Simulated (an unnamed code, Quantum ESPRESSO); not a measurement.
# Os(0001), 4 layers, one monolayer of H on top sites against a metal electrode, part 2 of 6

How does the Fermi level of Os(0001), 4 layers, one monolayer of H on top sites move as charge is added against a counter-electrode?

Quantum ESPRESSO 7.5; plane-wave DFT, PBE, GBRV ultrasoft pseudopotentials; geometry by the unnamed code with PAW datasets.

So far. Step 2 (Relaxation with the unnamed code): The relaxation lowers the energy by 18 meV an atom. Held were the atoms numbered 1 and 2; the forces quoted are those on the free ones.

## (3) SCF with pw.x: charge -0.0195 e

ESM with bc3 puts vacuum below and a metal electrode at the cell's upper end, z = c/2, which holds the counter charge and sets the zero of potential. tot_charge counts missing electrons, so a negative value adds electrons. The energies and forces that the log prints for charged cells are not used here.

Level of this step: plane-wave DFT, PBE, GBRV ultrasoft pseudopotentials (Quantum ESPRESSO 7.5).

Contents of q0.in:

```
&control
  prefix = 'q0'
  outdir = './out'
  pseudo_dir = './pseudo'
  calculation = 'scf'
  tprnfor = .true.
/
&system
  ibrav = 0
  nat = 5
  ntyp = 2
  ecutwfc = 40
  ecutrho = 200
  occupations = 'smearing'
  smearing = 'mv'
  degauss = 0.02
  assume_isolated = 'esm'
  esm_bc = 'bc3'
  tot_charge = -0.0195
/
&electrons
  conv_thr = 1e-08
  mixing_beta = 0.4
  electron_maxstep = 120
  mixing_mode = 'local-TF'
/
ATOMIC_SPECIES
  Os  190.2300  os_pbe_v1.2.uspp.F.UPF
  H   1.0080  h_pbe_v1.4.uspp.F.UPF
CELL_PARAMETERS angstrom
  2.74000000001769 0.00000000000000 0.00000000000000
  1.37000000000884 2.37290960638468 0.00000000000000
  0.00000000000000 0.00000000000000 24.48969000000000
ATOMIC_POSITIONS crystal
  Os  0.666666666667 0.666666666667 -0.119650732986
  Os  0.000000000000 0.000000000000 -0.031318459286
  Os  0.666666666667 0.666666666667 0.056804528220
  Os  -0.000000000000 0.000000000000 0.144660346674
  H   -0.000000000000 0.000000000000 0.211526130347
K_POINTS automatic
  12 12 1 0 0 0
```

Command:

```bash
OMP_NUM_THREADS=1 mpirun -n 4 pw.x -nk 4 -in q0.in > q0.out
```

The log of the run:

```text
Program PWSCF v.7.5 starts
[citation notice left out]

     Parallel version (MPI & OpenMP), running on       4 processor cores
     Number of MPI processes:                 4
     Threads/MPI process:                     1

     MPI processes distributed on     1 nodes
[...]
Current dimensions of program PWSCF are:
     Max number of different atomic species (ntypx) = 10
     Max number of k-points (npk) =  40000
     Max angular momentum in pseudopotentials (lmaxx) =  4
     Message from routine setup:
     using ibrav=0 with symmetry is DISCOURAGED, use correct ibrav instead

     K-points division:     npool     =       4
     Subspace diagonalization in iterative solution of the eigenvalue problem:
     a serial algorithm will be used

     G-vector sticks info
     --------------------
     sticks:   dense  smooth     PW     G-vecs:    dense   smooth      PW
     Sum         367     301     91                51371    36919    6785

     Using Slab Decomposition

     bravais-lattice index     =            0
     lattice parameter (alat)  =       5.1778  a.u.
     unit-cell volume          =    1074.5129 (a.u.)^3
     number of atoms/cell      =            5
     number of atomic types    =            2
     number of electrons       =        65.02
     number of Kohn-Sham states=           39
     kinetic-energy cutoff     =      40.0000  Ry
     charge density cutoff     =     200.0000  Ry
     scf convergence threshold =      1.0E-08
     mixing beta               =       0.4000
     number of iterations used =            8  local-TF  mixing
     Exchange-correlation=  SLA  PW   PBX  PBC
                           (   1   4   3   4   0   0   0)

     Effective Screening Medium Method
     =================================
     Boundary Conditions: Vacuum-Slab-Metal
     total charge in unit cell        =  -0.0195
     grid points for fit at edges     =        4

     celldm(1)=   5.177850  celldm(2)=   0.000000  celldm(3)=   0.000000
     celldm(4)=   0.000000  celldm(5)=   0.000000  celldm(6)=   0.000000

     crystal axes: (cart. coord. in units of alat)
               a(1) = (   1.000000   0.000000   0.000000 )
               a(2) = (   0.500000   0.866025   0.000000 )
               a(3) = (   0.000000   0.000000   8.937843 )

     reciprocal axes: (cart. coord. in units 2 pi/alat)
               b(1) = (  1.000000 -0.577350  0.000000 )
               b(2) = (  0.000000  1.154701  0.000000 )
               b(3) = (  0.000000  0.000000  0.111884 )

     PseudoPot. # 1 for Os read from file:
     ./pseudo/os_pbe_v1.2.uspp.F.UPF
     Pseudo is Ultrasoft + core correction, Zval = 16.0
     Generated by new atomic code, or converted to UPF format
     Using radial grid of  983 points,  8 beta functions with:
                l(1) =   0
                l(2) =   0
                l(3) =   1
                l(4) =   1
                l(5) =   2
                l(6) =   2
                l(7) =   3
                l(8) =   3
     Q(r) pseudized with  8 coefficients,  rinner =    1.150   1.150   1.150
                                                       1.150   1.150   1.150
                                                       1.150

     PseudoPot. # 2 for H  read from file:
     ./pseudo/h_pbe_v1.4.uspp.F.UPF
     Pseudo is Ultrasoft, Zval =  1.0
     Generated by new atomic code, or converted to UPF format
     Using radial grid of  615 points,  2 beta functions with:
                l(1) =   0
                l(2) =   0
     Q(r) pseudized with  8 coefficients,  rinner =    0.700

     atomic species   valence    mass     pseudopotential
     Os               16.00   190.23000     Os( 1.00)
     H                 1.00     1.00800     H ( 1.00)

      6 Sym. Ops. (no inversion) found

   Cartesian axes

     site n.     atom                  positions (alat units)
         1        Os     tau(   1) = (   1.0000000   0.5773503  -1.0694195  )
         2        Os     tau(   2) = (   0.0000000   0.0000000  -0.2799195  )
         3        Os     tau(   3) = (   1.0000000   0.5773503   0.5077100  )
         4        Os     tau(   4) = (   0.0000000   0.0000000   1.2929515  )
         5        H      tau(   5) = (   0.0000000   0.0000000   1.8905874  )

     number of k points=    19  Marzari-Vanderbilt smearing, width (Ry)=  0.0200
                       cart. coord. in units 2pi/alat
        k(    1) = (   0.0000000   0.0000000   0.0000000), wk =   0.0138889
        k(    2) = (   0.0000000   0.0962250   0.0000000), wk =   0.0833333
        k(    3) = (   0.0000000   0.1924501   0.0000000), wk =   0.0833333
        k(    4) = (   0.0000000   0.2886751   0.0000000), wk =   0.0833333
        k(    5) = (   0.0000000   0.3849002   0.0000000), wk =   0.0833333
        k(    6) = (   0.0000000   0.4811252   0.0000000), wk =   0.0833333
        k(    7) = (   0.0000000  -0.5773503   0.0000000), wk =   0.0416667
        k(    8) = (   0.0833333   0.1443376   0.0000000), wk =   0.0833333
        k(    9) = (   0.0833333   0.2405626   0.0000000), wk =   0.1666667
        k(   10) = (   0.0833333   0.3367877   0.0000000), wk =   0.1666667
[...]
k(   19) = (   0.3333333  -0.5773503   0.0000000), wk =   0.0277778

     Dense  grid:    51371 G-vectors     FFT dimensions: (  24,  24, 216)

     Smooth grid:    36919 G-vectors     FFT dimensions: (  24,  24, 192)

     Initial potential from superposition of free atoms

     starting charge      62.9998, renormalised to      65.0195

     negative rho (up, down):  5.084E-01 0.000E+00
     Starting wfcs are   53 randomized atomic wfcs

     Self-consistent Calculation

     iteration #  1     ecut=    40.00 Ry     beta= 0.40
     Davidson diagonalization with overlap
     ethr =  1.00E-02,  avg # of iterations =  1.9

     negative rho (up, down):  5.049E-01 0.000E+00

     total energy              =    -795.30573869 Ry
     estimated scf accuracy    <       1.14785235 Ry

     iteration #  2     ecut=    40.00 Ry     beta= 0.40
[...]
negative rho (up, down):  5.044E-01 0.000E+00

[...]
total energy              =    -795.23998080 Ry
     estimated scf accuracy    <       0.55908296 Ry

     iteration #  3     ecut=    40.00 Ry     beta= 0.40
[...]
negative rho (up, down):  5.068E-01 0.000E+00

[...]
total energy              =    -795.33593817 Ry
     estimated scf accuracy    <       0.00099333 Ry

     iteration # 10     ecut=    40.00 Ry     beta= 0.40
[...]
c_bands:  2 eigenvalues not converged
     c_bands:  2 eigenvalues not converged
[...]
negative rho (up, down):  5.072E-01 0.000E+00

[...]
total energy              =    -795.33586086 Ry
     estimated scf accuracy    <       0.00133641 Ry

     iteration # 11     ecut=    40.00 Ry     beta= 0.40
[...]
c_bands:  1 eigenvalues not converged
[...]
negative rho (up, down):  5.072E-01 0.000E+00

[...]
total energy              =    -795.33588163 Ry
     estimated scf accuracy    <       0.00078960 Ry

     iteration # 12     ecut=    40.00 Ry     beta= 0.40
[...]
negative rho (up, down):  5.045E-01 0.000E+00

[...]
total energy              =    -795.33533836 Ry
     estimated scf accuracy    <       0.00075617 Ry

     iteration # 13     ecut=    40.00 Ry     beta= 0.40
[...]
negative rho (up, down):  5.035E-01 0.000E+00

[...]
total energy              =    -795.33493866 Ry
     estimated scf accuracy    <       0.00014174 Ry

     iteration # 14     ecut=    40.00 Ry     beta= 0.40
[...]
negative rho (up, down):  5.035E-01 0.000E+00

[...]
total energy              =    -795.33508397 Ry
     estimated scf accuracy    <       0.00042145 Ry

[...]
iteration # 26     ecut=    40.00 Ry     beta= 0.40
[...]
negative rho (up, down):  5.028E-01 0.000E+00

[...]
total energy              =    -795.33534590 Ry
     estimated scf accuracy    <       0.00000079 Ry

     iteration # 27     ecut=    40.00 Ry     beta= 0.40
[...]
negative rho (up, down):  5.027E-01 0.000E+00

[...]
total energy              =    -795.33534322 Ry
     estimated scf accuracy    <       0.00000029 Ry

     iteration # 28     ecut=    40.00 Ry     beta= 0.40
[...]
negative rho (up, down):  5.027E-01 0.000E+00

[...]
total energy              =    -795.33533880 Ry
     estimated scf accuracy    <       0.00000008 Ry

     iteration # 29     ecut=    40.00 Ry     beta= 0.40
[...]
negative rho (up, down):  5.027E-01 0.000E+00

[...]
total energy              =    -795.33532497 Ry
     estimated scf accuracy    <       0.00000006 Ry

     iteration # 30     ecut=    40.00 Ry     beta= 0.40
[...]
negative rho (up, down):  5.027E-01 0.000E+00

[...]
total energy              =    -795.33534250 Ry
     estimated scf accuracy    <       0.00000006 Ry

     iteration # 31     ecut=    40.00 Ry     beta= 0.40
[...]
negative rho (up, down):  5.027E-01 0.000E+00

[...]
total energy              =    -795.33533875 Ry
     estimated scf accuracy    <       0.00000003 Ry

     iteration # 32     ecut=    40.00 Ry     beta= 0.40
[...]
negative rho (up, down):  5.027E-01 0.000E+00

[...]
total energy              =    -795.33533360 Ry
     estimated scf accuracy    <       0.00000002 Ry

     iteration # 33     ecut=    40.00 Ry     beta= 0.40
[...]
negative rho (up, down):  5.027E-01 0.000E+00

[...]
End of self-consistent calculation

          k = 0.0000 0.0000 0.0000 (  4569 PWs)   bands (ev):

   -89.1377 -88.9289 -88.6882 -88.6086 -48.8593 -48.3937 -48.1378 -48.1378
   -47.9636 -47.9181 -47.9181 -47.7762 -47.6430 -47.6430 -47.5902 -47.5902
   -12.6515 -11.1362  -9.8434  -9.7590  -7.4609  -5.5341  -5.5341  -5.3262
    -5.3080  -5.3080  -5.2999  -4.6270  -4.6270  -4.4834  -4.4834  -3.9231
    -3.1056  -3.1056  -2.2867  -1.8499  -1.8499  -0.8743  -0.8724

          k = 0.0000 0.0962 0.0000 (  4567 PWs)   bands (ev):

   -89.1336 -88.9253 -88.6846 -88.6050 -48.8426 -48.3999 -48.1799 -48.1511
   -48.0063 -47.9297 -47.9209 -47.7819 -47.6883 -47.6542 -47.6349 -47.6011
   -12.3801 -10.8789  -9.5798  -9.4837  -7.4015  -5.8280  -5.6967  -5.5862
    -5.3222  -5.1500  -5.1257  -4.7543  -4.5765  -4.4380  -4.2841  -4.0500
    -3.3662  -3.1867  -2.8274  -1.9282  -1.8151  -0.8787  -0.5747

          k = 0.0000 0.1925 0.0000 (  4569 PWs)   bands (ev):

   -89.1225 -88.9152 -88.6748 -88.5954 -48.7972 -48.4502 -48.2659 -48.1873
   -48.1217 -47.9614 -47.9273 -47.8247 -47.7985 -47.7355 -47.6848 -47.6310
   -11.6318 -10.2093  -8.9279  -8.7706  -7.3183  -6.3166  -6.2361  -6.1438
    -5.3745  -5.1615  -4.7757  -4.7121  -4.5652  -4.4828  -4.0276  -3.8871
    -3.6996  -3.0781  -3.0424  -2.0571  -1.6679  -0.9117  -0.2964

          k = 0.0000 0.2887 0.0000 (  4581 PWs)   bands (ev):

   -89.1072 -88.9015 -88.6614 -88.5822 -48.7410 -48.5894 -48.3615 -48.2362
   -48.2304 -48.0045 -47.9982 -47.9426 -47.8972 -47.7842 -47.7264 -47.6716
   -10.6399  -9.5119  -8.4694  -8.2248  -7.3827  -6.7711  -6.6078  -6.1636
    -5.7068  -5.2464  -4.7688  -4.6688  -4.5778  -4.0929  -3.9433  -3.3392
    -2.8058  -2.7881  -2.2760  -1.9102  -1.3230  -0.9276  -0.1306

          k = 0.0000 0.3849 0.0000 (  4615 PWs)   bands (ev):

   -89.0919 -88.8878 -88.6480 -88.5689 -48.7638 -48.7071 -48.4674 -48.3128
   -48.2846 -48.1349 -48.0474 -48.0346 -47.9255 -47.8076 -47.7676 -47.7120
    -9.8753  -9.3199  -8.6222  -8.3746  -7.5258  -7.1629  -6.8240  -5.9812
    -5.1050  -5.0531  -4.9425  -4.2329  -3.8436  -3.7988  -3.3734  -2.4819
    -1.9701  -1.6999  -1.2134  -1.0898  -0.7458  -0.7448   0.0042

          k = 0.0000 0.4811 0.0000 (  4621 PWs)   bands (ev):

   -89.0807 -88.8777 -88.6381 -88.5592 -48.8847 -48.7528 -48.5009 -48.3993
   -48.3196 -48.2223 -48.0786 -48.0643 -47.9433 -47.8234 -47.7977 -47.7413
    -9.6591  -9.4836  -8.9677  -8.4367  -7.7044  -7.5567  -6.8567  -5.8519
    -5.2804  -5.0625  -4.3054  -3.8646  -3.2956  -2.6036  -2.0632  -1.9346
    -0.7953  -0.6628  -0.4703  -0.2157  -0.0061   0.2487   0.4249

[...]
the Fermi energy is    -2.3699 ev

!    total energy              =    -795.33533270 Ry
     estimated scf accuracy    <          7.2E-09 Ry
     smearing contrib. (-TS)   =       0.00111169 Ry
     internal energy E=F+TS    =    -795.33644439 Ry

     The total energy is F=E-TS. E is the sum of the following terms:
     one-electron contribution =  -90145.89846723 Ry
     hartree contribution      =   45052.80493968 Ry
     xc contribution           =    -150.34304798 Ry
     ewald contribution        =   44448.10013113 Ry

     convergence has been achieved in  33 iterations

     negative rho (up, down):  5.027E-01 0.000E+00

     Forces acting on atoms (cartesian axes, Ry/au):

     atom    1 type  1   force =     0.00000000    0.00000000    0.01768582
     atom    2 type  1   force =     0.00000000    0.00000000   -0.01678584
     atom    3 type  1   force =     0.00000000    0.00000000    0.00087109
     atom    4 type  1   force =     0.00000000    0.00000000   -0.00196168
     atom    5 type  2   force =     0.00000000    0.00000000    0.00078632

     Total force =     0.024490     Total SCF correction =     0.000892

[...]
=------------------------------------------------------------------------------=
   JOB DONE.
=------------------------------------------------------------------------------=
[...]
```

Read from the output:

| Item | Value |
| --- | --- |
| Fermi energy | -2.370 eV |
| vacuum line at the lower end of the cell, over the Fermi level | 5.398 eV |
| slope of the potential above | -0.5423 eV/Å |
| vacuum line at the upper end of the cell, over the Fermi level | 2.369 eV |

The potential energy, planar mean oscillates, so the rows of the table below give means over windows of 1.13 Å about each position, cut where the curve ends. Its maxima inside the range that stand out by 2 % of the span (Å: eV): -3.0: -10.6, -1.8: -2.81, -0.8: -11.2, 0.3: -3.00, 1.4: -11.0, 2.5: -2.91, 3.5: -10.6, 6.3: 5.42. Its minima: -3.3: -13.6, -2.5: -14.0, -1.1: -14.3, -0.3: -14.4, 1.0: -14.2, 1.8: -14.2, 3.2: -13.9, 4.0: -13.6.

Electrostatic potential energy of an electron; zero at the Fermi level. The potential energy, planar mean by z; means over each step:

z (Å), potential energy, planar mean (eV) and a bar from the least value:
```
   -11.68        5.4 ##############################
   -10.55        5.4 ##############################
    -9.42        5.4 ##############################
    -8.29        5.4 ##############################
    -7.16        5.4 ##############################
    -6.03        5.4 ##############################
    -4.90        4.7 #############################
    -3.77       -5.0 ###########
    -2.64      -11.2 
    -1.51       -8.4 #####
    -0.38      -10.9 
     0.75       -9.0 ####
     1.88      -10.0 ##
     3.01       -9.6 ###
     4.14       -7.6 ######
     5.27        3.2 ##########################
     6.40        5.3 ##############################
     7.53        4.9 #############################
     8.66        4.3 ############################
     9.79        3.7 ###########################
    10.92        3.1 ##########################
    12.05        2.6 #########################
```

The run needed 33 iterations to bring the estimated error under 1e-08 Ry.

Inside the slab this potential holds the local part of the pseudopotentials, which can be repulsive at the nuclei; only its value in the vacuum has a meaning of its own.

Gauss's law asks for a slope of 180.95 q/A = -0.543 eV/Å in the gap; the run gives -0.542.

(Continued in part 3 of 6.)

[Logs are printed without paths, hosts, clocks, repeated set-up lines and the standing remarks that a program may print on its own settings, such as how far it seeks lower states.]

[Hosts, paths, dates, database ids (printed as entryN), source tags and the programs' standing remarks are cut or masked in the printed files.]

[Maps of the electrostatic potential energy from the unnamed code leave out the sawtooth potential of an applied field or a dipole correction, so their vacuum need not be flat; planar profiles and work functions include it.]
